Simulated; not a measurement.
# Screened interactions in TiO2 (1T sheet), part 3 of 3

Aim: U, U′ and J for the Ti t2g shell of TiO2 (1T sheet).

Non-magnetic PBEsol, then constrained RPA, plane waves, PAW.

So far. Step 4 (Constrained RPA: Ti d, bands c1 to c5, 6×6×1 mesh …): On the Ti d shell, screening brings the on-site interaction from 15.9 eV down to U = 4.50 eV. Step 5 (Constrained RPA: Ti t2g + anion p, bands v6 to c3 …): On the Ti t2g shell, screening brings the on-site interaction from 18.2 eV down to U = 8.11 eV.

### 6. Constrained RPA: Ti d + anion p, bands v6 to c5, 6×6×1 mesh, medium accuracy

Level of this step: constrained RPA on PBEsol, plane waves, PAW.

Contents of input.yaml:

```yaml
crystal:
  lattice:
    - [0.0, 2.09137649, 2.09137649]
    - [2.09137649, -2.09137649, 0.0]
    - [16.48760825, 16.48760825, -16.48760825]
  atoms:
    - { symbol: Ti, position: [0.0, 0.0, 0.3217853089] }
    - { symbol: O, position: [0.3333333333, 0.6666666667, 0.3554249947] }
    - { symbol: O, position: [0.6666666667, 0.3333333333, 0.2881456232] }
  periodic: [true, true, false]
kpoints:
  mp_grid: { grid: [12, 12, 1] }
hamiltonian:
  xc: pbesol
scf:
  occupations: { method: gaussian, width: 0.08 }
  n_extra_bands: 19
  max_iter: 150
  lower_state_search: "off"
output:
  crpa:
    kmesh: [6, 6, 1]
    target_bands: [v6, c5]
    projections: [{ species: Ti, l: d, shell: 3 }, { species: O, l: p, shell: 2 }]
  local_orbitals:
    kmesh: [12, 12, 1]
    orbitals: [{ species: Ti, l: d, shell: 3 }, { species: O, l: p, shell: 2 }]
    window: { bands: [v6, c5] }
    seedname: lo
```

Launch:

```console
$ dft run input.yaml --threads 4 --pin off --max-ram 14745MiB --backend cpu --events-out ev --progress --plain --runs-dir out
```

Numbers of over 12 decimals in the logs are rounded to 6 here.

Log:

```text
[...]
Crystal: 3 atoms, lattice volume = 216.343 Å³
Basis set: ecut = 420 eV, 4151 PW (Γ)
Bands: 31, of which v1, the nominal top of the filled ones, is band 12 counted from 1 (11 counted from 0)
Symmetry: 12 space group operations
[...]
k-points: 19 of 144
[...]
SCF iter   1: F=—  HF=-3599.433098 eV  |F-HF|=—  |Δ(HF+E_count)|=         —  Δρ=7.34e-3  dr2=1.01e-1  ethr=1.77e-3  ⟨swp⟩=9.6  Hψ=3983  notcnv=0  defer=138
[...]
SCF iter   8: F=-3599.413443 eV  HF=-3599.413443 eV  |F-HF|=2.96e-8  |Δ(HF+E_count)|=   8.81e-7  Δρ=5.22e-6  dr2=4.08e-8  ethr=4.17e-10  ⟨swp⟩=20.3  Hψ=6150  notcnv=0
SCF 1 converged in 8 iterations: F = -3599.413443 eV  dr2 = 4.08e-8
[...]
cRPA screening: q 1/36
cRPA screening: q 2/36
cRPA screening: q 6/36 (q-point 3)
cRPA screening: q 10/36 (q-point 4)
cRPA screening: q 12/36 (q-point 8)
cRPA screening: q 14/36 (q-point 9)
cRPA screening: q 18/36 (q-point 10)
cRPA screening: q 22/36 (q-point 11)
cRPA screening: q 26/36 (q-point 12)
cRPA screening: q 28/36 (q-point 15)
cRPA screening: q 30/36 (q-point 16)
cRPA screening: q 34/36 (q-point 17)
cRPA screening: q 36/36 (q-point 22)
SCF converged after 8 iterations
Free energy (F): -3599.413443 eV
[...]
Internal energy: -3599.413443 eV  (E = F + TS)
E sigma→0 (E₀):  -3599.413443 eV
Fermi energy:    -6.967571 eV
[...]
--- Band table (eV; the first three rows and the last of 19) ---
  k-point 0: bands = [... 8 lower, -12.0771, -9.0471, -8.5112, -8.5112, -5.5685, -5.5685, -3.7654, -1.1840 (-1.1840°), ... 15 higher]
  k-point 1: bands = [... 8 lower, -12.0012, -8.9619, -8.8094, -8.6748, -5.4649, -5.3904, -3.7923, -1.4521 (-1.4521°), ... 15 higher]
  k-point 2: bands = [... 8 lower, -11.7503, -9.7255, -9.0285, -8.5540, -5.2923, -5.0083, -3.8844, -1.9168, ... 15 higher]
  k-point 18: bands = [... 8 lower, -11.1868, -9.8371, -9.8371, -9.4373, -5.3320, -4.2187, -4.2187, -1.7604, ... 15 higher]
  ° read free of the cell's end (the report's vacuum.weakly_bound_levels)
[...]
χ-basis size per q: N_G = 763..798
[...]
screened: U = 13.0762 eV, U' = 11.9301 eV, J = 0.5601 eV
      screened, to within: U = 3.8e-2 eV, U' = 3.8e-2 eV, J = 8.1e-4 eV
      bare: V = 19.1444 eV, V' = 17.7472 eV, J = 0.6829 eV
    Site 1, 2P, 3 of 3 p orbitals (Wannier functions 6, 7, 8; wannier90's mr 1, 2, 3):
      screened: U = 11.9765 eV, U' = 10.3878 eV, J = 0.8047 eV
      screened, to within: U = 4.6e-2 eV, U' = 4.6e-2 eV, J = 1.2e-3 eV
      bare: V = 20.2199 eV, V' = 18.2390 eV, J = 1.0005 eV
    Site 2, 2P, 3 of 3 p orbitals (Wannier functions 9, 10, 11; wannier90's mr 1, 2, 3):
      screened: U = 11.9765 eV, U' = 10.3878 eV, J = 0.8047 eV
      screened, to within: U = 4.6e-2 eV, U' = 4.6e-2 eV, J = 1.2e-3 eV
      bare: V = 20.2199 eV, V' = 18.2390 eV, J = 1.0005 eV
[...]
```

Run time: 3.8 min. Hardware: 4 threads of Arm Neoverse V1, shared host; peak memory 1.6 GiB.

This step gave:

* U: 13.08 eV
* U prime (inter-orbital): 11.93 eV
* J: 0.5601 eV
* bare V: 19.14 eV
* bare J: 0.6829 eV
* stated bound on U: 0.03779 eV
* U over bare V: 0.6830
* electrons in the window: 12
* head of the constrained inverse dielectric matrix: 0.9251
* least eigenvalue of the projection's overlap: 0.7787
* target functions: 11
* bands in the sums: 34
* r.m.s. miss of the model bands: 2.52e-4 eV
* width of the target bands: 11.81 eV
* weight of the projected orbitals in the window: 0.9571

On the Ti d shell, screening brings the on-site interaction from 19.1 eV down to U = 13.08 eV.

Kanamori averages over each shell's functions. Crpa shells, by row:

| site | element | shell | orbitals | U (eV) | U' (eV) | J (eV) | bare V (eV) | bare V' (eV) | bare J (eV) | bound on U (eV) |
| --- | --- | --- | --- | --- | --- | --- | --- | --- | --- | --- |
| 1 | Ti | 3D | 5 | 13.08 | 11.93 | 0.5601 | 19.14 | 17.75 | 0.6829 | 0.03779 |
| 2 | O | 2P | 3 | 11.98 | 10.39 | 0.8047 | 20.22 | 18.24 | 1.001 | 0.04575 |
| 3 | O | 2P | 3 | 11.98 | 10.39 | 0.8047 | 20.22 | 18.24 | 1.001 | 0.04575 |

Projected local orbitals of the target window. The electronic bands at the labelled points (eV, zero at the Fermi level; v1 is the highest filled band, c1 the lowest empty one):

| point | v4 | v3 | v2 | v1 | c1 | c2 | c3 | c4 |
| --- | --- | --- | --- | --- | --- | --- | --- | --- |
| Γ | -5.11 | -2.08 | -1.54 | -1.54 | 1.40 | 1.40 | 3.20 | 5.78 |
| halfway | -4.46 | -3.50 | -2.39 | -1.43 | 1.79 | 2.30 | 2.92 | 4.79 |
| M | -3.99 | -3.15 | -2.58 | -2.06 | 1.65 | 2.51 | 2.59 | 5.28 |
| halfway | -3.42 | -3.38 | -2.92 | -2.15 | 1.73 | 2.59 | 2.66 | 5.27 |
| K | -4.22 | -2.87 | -2.87 | -2.47 | 1.64 | 2.75 | 2.75 | 5.21 |
| halfway | -4.31 | -3.36 | -2.92 | -1.40 | 2.13 | 2.26 | 2.80 | 4.95 |
| Γ | -5.11 | -2.08 | -1.54 | -1.54 | 1.40 | 1.40 | 3.20 | 5.78 |

The same for Kohn-Sham, solved directly:

| point | v4 | v3 | v2 | v1 | c1 | c2 | c3 | c4 |
| --- | --- | --- | --- | --- | --- | --- | --- | --- |
| Γ | -5.11 | -2.08 | -1.54 | -1.54 | 1.40 | 1.40 | 3.20 | 5.78 |
| M | -3.99 | -3.15 | -2.58 | -2.06 | 1.65 | 2.51 | 2.59 | 5.28 |
| K | -4.22 | -2.87 | -2.87 | -2.47 | 1.64 | 2.75 | 2.75 | 5.21 |
| Γ | -5.11 | -2.08 | -1.54 | -1.54 | 1.40 | 1.40 | 3.20 | 5.78 |

### 7. The windows together

Times are wall times on 4 threads of Arm Neoverse V1, shared host, good to a factor of about two.

| target | bands | functions | width (eV) | bare V (eV) | U (eV) | U′ (eV) | J (eV) | U/V | time |
| --- | --- | --- | --- | --- | --- | --- | --- | --- | --- |
| Ti t2g | c1–c3 | 3 | 1.80 | 15.71 | 4.45 | 3.60 | 0.41 | 0.28 | 45 s |
| Ti d | c1–c5 | 5 | 4.38 | 15.89 | 4.50 | 3.68 | 0.39 | 0.28 | 76 s |
| Ti t2g + anion p | v6–c3 | 9 | 9.23 | 18.18 | 8.11 | 6.99 | 0.56 | 0.45 | 2.8 min |
| Ti d + anion p | v6–c5 | 11 | 11.81 | 19.14 | 13.08 | 11.93 | 0.56 | 0.68 | 3.8 min |

### 8. Results

```json
{"Ti t2g": "U 4.45 eV, U′ 3.60 eV, J 0.41 eV, bare V 15.7 eV", "Ti d": "U 4.50 eV, U′ 3.68 eV, J 0.39 eV, bare V 15.9 eV", "Ti t2g + anion p": "U 8.11 eV, U′ 6.99 eV, J 0.56 eV, bare V 18.2 eV", "Ti d + anion p": "U 13.08 eV, U′ 11.93 eV, J 0.56 eV, bare V 19.1 eV", "method": "constrained RPA on non-magnetic PBEsol, 6×6×1 mesh, static; search for lower states off"}
```

In words: For Ti t2g, screening cuts the on-site interaction from 15.71 eV to 4.45 eV (28 %), while J goes only from 0.55 eV to 0.41 eV: the monopole is screened far more than the multipoles. U − 2J differs from U′ by +0.02 eV, so the Kanamori relation holds well. U is 2.5 times the width of the target bands. With the window Ti d U becomes 4.50 eV and the bare V 15.89 eV, so U/V goes from 0.28 to 0.28; the change follows the shape of the functions more than the screening. With the window Ti t2g + anion p U becomes 8.11 eV and the bare V 18.18 eV, so U/V goes from 0.28 to 0.45. The window Ti t2g is empty, so it holds no transition to leave out and its U is the fully screened RPA value. The window Ti d is empty, so it holds no transition to leave out and its U is the fully screened RPA value. The parent state is non-magnetic and the interaction static (zero frequency); U depends on the window and the orbitals, so it belongs to this model alone. A window that holds the anion p bands defines a model with explicit ligands; its U belongs to that model and is not the U of DFT+U.

[Paths, hosts, dates, memory and timing lines, banners, echoed tables and standing remarks are left out of the program output.]

[Logs are printed without paths, hosts, clocks, repeated set-up lines and the standing remarks that a program may print on its own settings, such as how far it seeks lower states.]

[Runs of the session that timed out or met a known fault of the program may be left out.]

[Hosts, paths, dates, database ids (printed as entryN), source tags and the programs' standing remarks are cut or masked in the printed files.]
